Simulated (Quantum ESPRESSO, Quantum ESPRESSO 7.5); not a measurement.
## 1T-HfSSe, 1 layer: a series in biaxial strain

Wanted: a table for 1T-HfSSe, 1 layer against biaxial strain, and what can be fitted to it.

Calculated with Quantum ESPRESSO 7.5; plane-wave DFT, PBE, GBRV ultrasoft pseudopotentials.

**1. Set-up**

The cell holds 3 atoms: 1 Se, 1 Hf and 1 S. Its edges and angles: a = 3.700 Å, b = 3.700 Å, c = 18.362 Å, α = 90.0°, β = 90.0°, γ = 120.0°. It derives from HfSSe. Vacuum lies along c.

Set-up: Cell and atoms are first relaxed; each strained cell is then held and the atoms relax in it. A periodic run with 15 Å of vacuum in the starting cell and a dipole correction gives the vacuum levels, and bands follow along a path. The bands are repeated with spin-orbit coupling and fully relativistic files.

Members -2, -1, 0, 1 and 2 took the same steps and show in the table alone.

This sheet is a model structure: its symmetry is held, and its stability is not tested here.

**2. Relaxing cell and ions of the reference**

What the set-up leaves free in this member is relaxed.

The input, ref.relax.in:

```
&control
  prefix = 'ref.relax'
  outdir = './out'
  pseudo_dir = './pseudo'
  nstep = 80
  forc_conv_thr = 0.0004
  calculation = 'vc-relax'
  etot_conv_thr = 1e-06
/
&system
  ibrav = 0
  nat = 3
  ntyp = 3
  ecutwfc = 50
  ecutrho = 250
  occupations = 'smearing'
  smearing = 'fd'
  degauss = 0.004
/
&electrons
  conv_thr = 1e-09
  mixing_beta = 0.4
  electron_maxstep = 120
  mixing_mode = 'plain'
/
&ions
/
&cell
  cell_dofree = '2Dxy'
  press_conv_thr = 0.3
/
ATOMIC_SPECIES
  Se  78.9710  se_pbe_v1.uspp.F.UPF
  Hf  178.4900  hf_pbe_v1.uspp.F.UPF
  S   32.0600  s_pbe_v1.4.uspp.F.UPF
CELL_PARAMETERS angstrom
  3.70000000000000 0.00000000000000 0.00000000000000
  -1.85000000000000 3.20429399400242 0.00000000000000
  0.00000000000000 0.00000000000000 18.36212157517727
ATOMIC_POSITIONS crystal
  Se  0.666666666700 0.333333333300 0.408449533966
  Hf  0.000000000000 0.000000000000 0.506608819506
  S   0.333333333300 0.666666666700 0.591550466034
K_POINTS automatic
  12 12 1 0 0 0
```

Started as:

```console
$ OMP_NUM_THREADS=1 mpirun -n 4 pw.x -nk 4 -in ref.relax.in > ref.relax.out
```

Log:

```text
Program PWSCF v.7.5 starts
[citation notice left out]

     Parallel version (MPI & OpenMP), running on       4 processor cores
     Number of MPI processes:                 4
     Threads/MPI process:                     1

     MPI processes distributed on     1 nodes
[...]
Current dimensions of program PWSCF are:
     Max number of different atomic species (ntypx) = 10
     Max number of k-points (npk) =  40000
     Max angular momentum in pseudopotentials (lmaxx) =  4
     Message from routine setup:
     using ibrav=0 with symmetry is DISCOURAGED, use correct ibrav instead

     K-points division:     npool     =       4
     Subspace diagonalization in iterative solution of the eigenvalue problem:
     a serial algorithm will be used

     G-vector sticks info
     --------------------
     sticks:   dense  smooth     PW     G-vecs:    dense   smooth      PW
     Sum         847     673    199                98233    70321   11251

     Using Slab Decomposition

     bravais-lattice index     =            0
     lattice parameter (alat)  =       6.9920  a.u.
     unit-cell volume          =    1469.1074 (a.u.)^3
     number of atoms/cell      =            3
     number of atomic types    =            3
     number of electrons       =        24.00
     number of Kohn-Sham states=           16
     kinetic-energy cutoff     =      50.0000  Ry
     charge density cutoff     =     250.0000  Ry
     scf convergence threshold =      1.0E-09
     mixing beta               =       0.4000
     number of iterations used =            8  plain     mixing
     energy convergence thresh.=      1.0E-06
     force convergence thresh. =      4.0E-04
     press convergence thresh. =      3.0E-01
     Exchange-correlation=  SLA  PW   PBX  PBC
                           (   1   4   3   4   0   0   0)
     nstep                     =           80

     celldm(1)=   6.991987  celldm(2)=   0.000000  celldm(3)=   0.000000
     celldm(4)=   0.000000  celldm(5)=   0.000000  celldm(6)=   0.000000

     crystal axes: (cart. coord. in units of alat)
               a(1) = (   1.000000   0.000000   0.000000 )
               a(2) = (  -0.500000   0.866025   0.000000 )
               a(3) = (   0.000000   0.000000   4.962736 )

     reciprocal axes: (cart. coord. in units 2 pi/alat)
               b(1) = (  1.000000  0.577350 -0.000000 )
               b(2) = (  0.000000  1.154701  0.000000 )
               b(3) = (  0.000000 -0.000000  0.201502 )

     PseudoPot. # 1 for Se read from file:
     ./pseudo/se_pbe_v1.uspp.F.UPF
     Pseudo is Ultrasoft + core correction, Zval =  6.0
     Generated by new atomic code, or converted to UPF format
     Using radial grid of  877 points,  6 beta functions with:
                l(1) =   0
                l(2) =   0
                l(3) =   1
                l(4) =   1
                l(5) =   2
                l(6) =   2
     Q(r) pseudized with  8 coefficients,  rinner =    1.300   1.300   1.300
                                                       1.300   1.300

     PseudoPot. # 2 for Hf read from file:
     ./pseudo/hf_pbe_v1.uspp.F.UPF
     Pseudo is Ultrasoft + core correction, Zval = 12.0
     Generated by new atomic code, or converted to UPF format
     Using radial grid of  921 points,  8 beta functions with:
                l(1) =   0
                l(2) =   0
                l(3) =   0
                l(4) =   1
                l(5) =   1
                l(6) =   2
                l(7) =   2
                l(8) =   3
     Q(r) pseudized with  6 coefficients,  rinner =    1.200   1.200   1.200
                                                       1.200   1.200   1.200
                                                       1.200

     PseudoPot. # 3 for S  read from file:
     ./pseudo/s_pbe_v1.4.uspp.F.UPF
     Pseudo is Ultrasoft + core correction, Zval =  6.0
     Generated by new atomic code, or converted to UPF format
     Using radial grid of  907 points,  6 beta functions with:
                l(1) =   0
                l(2) =   0
                l(3) =   1
                l(4) =   1
                l(5) =   2
                l(6) =   2
     Q(r) pseudized with  8 coefficients,  rinner =    1.300   1.300   1.300
                                                       1.300   1.300

     atomic species   valence    mass     pseudopotential
     Se                6.00    78.97100     Se( 1.00)
     Hf               12.00   178.49000     Hf( 1.00)
     S                 6.00    32.06000     S ( 1.00)

      6 Sym. Ops. (no inversion) found

   Cartesian axes

     site n.     atom                  positions (alat units)
         1        Se     tau(   1) = (   0.5000000   0.2886751   2.0270270  )
         2        Hf     tau(   2) = (   0.0000000   0.0000000   2.5141656  )
         3        S      tau(   3) = (  -0.0000000   0.5773503   2.9357085  )

     number of k points=    19  Fermi-Dirac smearing, width (Ry)=  0.0040
                       cart. coord. in units 2pi/alat
        k(    1) = (   0.0000000   0.0000000   0.0000000), wk =   0.0138889
        k(    2) = (   0.0000000   0.0962250   0.0000000), wk =   0.0833333
        k(    3) = (   0.0000000   0.1924501   0.0000000), wk =   0.0833333
        k(    4) = (   0.0000000   0.2886751   0.0000000), wk =   0.0833333
        k(    5) = (   0.0000000   0.3849002   0.0000000), wk =   0.0833333
        k(    6) = (   0.0000000   0.4811252   0.0000000), wk =   0.0833333
        k(    7) = (   0.0000000  -0.5773503   0.0000000), wk =   0.0416667
        k(    8) = (   0.0833333   0.1443376   0.0000000), wk =   0.0833333
        k(    9) = (   0.0833333   0.2405626   0.0000000), wk =   0.1666667
        k(   10) = (   0.0833333   0.3367877   0.0000000), wk =   0.1666667
[...]
k(   19) = (   0.3333333   0.5773503   0.0000000), wk =   0.0277778

     Dense  grid:    98233 G-vectors     FFT dimensions: (  36,  36, 180)

     Smooth grid:    70321 G-vectors     FFT dimensions: (  32,  32, 160)

     Estimated max dynamical RAM per process >     254.40 MB

     Estimated total dynamical RAM >     945.66 MB

     Check: negative core charge=   -0.000005

     Initial potential from superposition of free atoms

     starting charge      21.9999, renormalised to      24.0000

     negative rho (up, down):  1.193E-01 0.000E+00
     Starting wfcs are   21 randomized atomic wfcs

     total cpu time spent up to now is        3.7 secs

     per-process dynamical memory:    96.7 Mb

     Self-consistent Calculation

     iteration #  1     ecut=    50.00 Ry     beta= 0.40
[...]
Total force =     0.051184     Total SCF correction =     0.000038

     Computing stress (Cartesian axis) and pressure

     negative rho (up, down):  1.167E-01 0.000E+00
          total   stress  (Ry/bohr**3)                   (kbar)     P=      -11.21
  -0.00004013  -0.00000000   0.00000000           -5.90       -0.00        0.00
  -0.00000000  -0.00004013   0.00000000           -0.00       -5.90        0.00
   0.00000000  -0.00000000  -0.00014843            0.00       -0.00      -21.84

     Energy error            =      7.0E-03 Ry
     Gradient error          =      3.7E-02 Ry/Bohr
     Cell gradient error     =      5.9E+00 kbar

     number of scf cycles    =   3
     number of bfgs steps    =   2

     enthalpy           old  =    -226.9760724225 Ry
     enthalpy           new  =    -226.9830320200 Ry

     CASE: enthalpy          _new < enthalpy          _old

     new trust radius        =       0.1115800582 bohr
     new conv_thr            =       0.0000000009 Ry

     new unit-cell volume =   1443.82050 a.u.^3 (   213.95212 Ang^3 )
     density =      2.24705 g/cm^3

CELL_PARAMETERS (angstrom)
   3.668018834  -0.000000000   0.000000000
  -1.834009417   3.176597492   0.000000000
   0.000000000   0.000000000  18.362121575

ATOMIC_POSITIONS (crystal)
Se               0.6666666667        0.3333333333        0.4157577635
Hf              -0.0000000000       -0.0000000000        0.5063748214
S                0.3333333333        0.6666666667        0.5844762345

[...]
NEW-OLD atomic charge density approx. for the potential
     New effective cutoffs (rho, wfc):  254.16   50.87

     Check: negative core charge=   -0.000004

     negative rho (up, down):  1.165E-01 0.000E+00

     total cpu time spent up to now is      127.4 secs

     per-process dynamical memory:   104.0 Mb

[...]
!    total energy              =    -226.98824975 Ry
[...]
Total force =     0.014023     Total SCF correction =     0.000019
[...]
number of bfgs steps    =   3
[...]
new trust radius        =       0.0373950871 bohr
[...]
!    total energy              =    -226.98865641 Ry
[...]
Total force =     0.002050     Total SCF correction =     0.000020
[...]
number of bfgs steps    =   4
[...]
new trust radius        =       0.0084776759 bohr
[...]
!    total energy              =    -226.98878867 Ry
[...]
Total force =     0.000622     Total SCF correction =     0.000020
[...]
number of bfgs steps    =   5
[...]
WARNING: bfgs curvature condition failed, Theta= 0.948
     new trust radius        =       0.0093254435 bohr
[...]
!    total energy              =    -226.98891711 Ry
[...]
Total force =     0.000378     Total SCF correction =     0.000003
[...]
number of bfgs steps    =   6
[...]
new trust radius        =       0.0139881652 bohr
[...]
!    total energy              =    -226.98908117 Ry
[...]
Total force =     0.000542     Total SCF correction =     0.000010
[...]
number of bfgs steps    =   7
[...]
new trust radius        =       0.0209822478 bohr
[...]
!    total energy              =    -226.98926529 Ry
[...]
Total force =     0.000637     Total SCF correction =     0.000005
[...]
number of bfgs steps    =   8
[...]
new trust radius        =       0.0314733717 bohr
[...]
!    total energy              =    -226.98940393 Ry
[...]
Total force =     0.000505     Total SCF correction =     0.000005
[...]
number of bfgs steps    =   9
[...]
new trust radius        =       0.0108963747 bohr
[...]
Self-consistent Calculation

     iteration #  1     ecut=    50.00 Ry     beta= 0.40
     Davidson diagonalization with overlap
     ethr =  1.00E-06,  avg # of iterations =  2.3

     Threshold (ethr) on eigenvalues was too large:
     Diagonalizing with lowered threshold

     Davidson diagonalization with overlap
     ethr =  3.43E-08,  avg # of iterations =  3.8

     negative rho (up, down):  1.167E-01 0.000E+00

     total cpu time spent up to now is      397.6 secs

     total energy              =    -226.98941278 Ry
     estimated scf accuracy    <       0.00000385 Ry

[...]
iteration #  9     ecut=    50.00 Ry     beta= 0.40
[...]
negative rho (up, down):  1.167E-01 0.000E+00

[...]
End of self-consistent calculation

          k = 0.0000 0.0000 0.0000 (  8737 PWs)   bands (ev):

   -63.9168 -32.5529 -32.4714 -32.4714 -14.6459 -13.4342  -5.8253  -4.3221
    -4.3221  -2.6614  -1.4982  -1.4982   0.1573   0.1573   0.7802   2.9651

          k = 0.0000 0.0959 0.0000 (  8741 PWs)   bands (ev):

   -63.9165 -32.5509 -32.4816 -32.4737 -14.5739 -13.4325  -5.7426  -4.5035
    -4.2894  -2.5163  -2.0455  -1.7138   0.1842   0.4161   0.9745   3.1327

          k = 0.0000 0.1917 0.0000 (  8749 PWs)   bands (ev):

   -63.9157 -32.5455 -32.5090 -32.4800 -14.3716 -13.4267  -5.5247  -4.8318
    -4.2113  -3.1199  -2.2541  -2.0999   0.0181   0.9130   1.3303   2.8114

          k = 0.0000 0.2876 0.0000 (  8764 PWs)   bands (ev):

   -63.9145 -32.5474 -32.5370 -32.4885 -14.0835 -13.4111  -5.4141  -4.9796
    -4.1415  -4.0027  -2.4078  -2.3182  -0.2451   1.3658   1.6273   2.9682

          k = 0.0000 0.3835 0.0000 (  8776 PWs)   bands (ev):

   -63.9134 -32.5837 -32.5302 -32.4969 -13.8006 -13.3604  -5.7907  -4.9181
    -4.2347  -4.1281  -2.6514  -2.5646  -0.4621   1.7014   1.8891   3.5873

          k = 0.0000 0.4794 0.0000 (  8782 PWs)   bands (ev):

   -63.9126 -32.6104 -32.5248 -32.5031 -13.6474 -13.2433  -6.2596  -4.8786
    -4.1570  -4.0588  -2.9714  -2.6076  -0.5840   1.9326   2.0524   4.0756

[...]
the Fermi energy is    -1.0904 ev

!    total energy              =    -226.98941409 Ry
     estimated scf accuracy    <          9.0E-12 Ry
     smearing contrib. (-TS)   =      -0.00000123 Ry
     internal energy E=F+TS    =    -226.98941286 Ry

     The total energy is F=E-TS. E is the sum of the following terms:
     one-electron contribution =    -613.61612603 Ry
     hartree contribution      =     306.74283967 Ry
     xc contribution           =    -113.87939983 Ry
     ewald contribution        =     193.76327333 Ry

     convergence has been achieved in   9 iterations

     negative rho (up, down):  1.167E-01 0.000E+00

     Forces acting on atoms (cartesian axes, Ry/au):

     atom    1 type  1   force =    -0.00000000   -0.00000000    0.00007780
     atom    2 type  2   force =     0.00000000    0.00000000   -0.00020467
     atom    3 type  3   force =     0.00000000    0.00000000    0.00012687

     Total force =     0.000253     Total SCF correction =     0.000010

     Computing stress (Cartesian axis) and pressure

     negative rho (up, down):  1.167E-01 0.000E+00
          total   stress  (Ry/bohr**3)                   (kbar)     P=        0.18
   0.00000015   0.00000000   0.00000000            0.02        0.00        0.00
   0.00000000   0.00000015   0.00000000            0.00        0.02        0.00
   0.00000000   0.00000000   0.00000331            0.00        0.00        0.49

     Energy error            =      1.0E-05 Ry
     Gradient error          =      2.0E-04 Ry/Bohr
     Cell gradient error     =      2.2E-02 kbar

     number of scf cycles    =  11
     number of bfgs steps    =  10

     enthalpy           old  =    -226.9894039252 Ry
     enthalp
```

Wall time 8.6 min (4 MPI ranks of Arm Neoverse N1, shared host); peak memory 1.1 GiB.

Relaxation path:

| step | energy less that of the first step (eV) | largest force (eV/Å) | volume (Å³) |
| --- | --- | --- | --- |
| 1 | 0.0000 | 1.7387 | 217.70 |
| 2 | -0.1175 | 1.3738 | 216.54 |
| 3 | -0.2121 | 0.9417 | 215.38 |
| 4 | -0.2831 | 0.2661 | 213.95 |
| 5 | -0.2887 | 0.0429 | 213.92 |
| 6 | -0.2905 | 0.0126 | 214.38 |
| 7 | -0.2922 | 0.0079 | 214.91 |
| 8 | -0.2944 | 0.0113 | 215.70 |
| 9 | -0.2970 | 0.0129 | 216.88 |
| 10 | -0.2988 | 0.0099 | 218.67 |
| 11 | -0.2990 | 0.0053 | 219.29 |
| 12 | -0.2990 | 0.0026 | 219.31 |
| 13 | -0.2986 | 0.0018 | 219.31 |

| cell as run | before | after | change |
| --- | --- | --- | --- |
| a (Å) | 3.700 | 3.714 | +0.4 % |
| b (Å) | 3.700 | 3.714 | +0.4 % |

The atoms that moved most (Å, along periodic axes as changes of fractional coordinates times the final cell, across vacuum about the mean position):

| atom | dx | dy | dz | length |
| --- | --- | --- | --- | --- |
| Se1 | 0.000 | 0.000 | 0.176 | 0.176 |
| S3 | 0.000 | 0.000 | -0.174 | 0.174 |

The relaxed structure:

```
CELL_PARAMETERS angstrom
3.71363 0.00000 0.00000
-1.85682 3.21610 0.00000
0.00000 0.00000 18.36212
ATOMIC_POSITIONS crystal
Se 0.66667 0.33333 0.41802
Hf 0.00000 0.00000 0.50651
S 0.33333 0.66667 0.58208
```

 The last row is no step: it is a fresh SCF in the final cell with a new plane-wave basis, +0 meV from the row before.

This step gave:

- free energy: -3088.3480 eV
- Fermi energy: -1.091 eV

(Part 1 of 8 ends here.)

[Logs are printed without paths, hosts, clocks, repeated set-up lines and the standing remarks that a program may print on its own settings, such as how far it seeks lower states.]

[Hosts, paths, dates, database ids (printed as entryN), source tags and the programs' standing remarks are cut or masked in the printed files.]

[Maps of the electrostatic potential energy from the unnamed code leave out the sawtooth potential of an applied field or a dipole correction, so their vacuum need not be flat; planar profiles and work functions include it.]
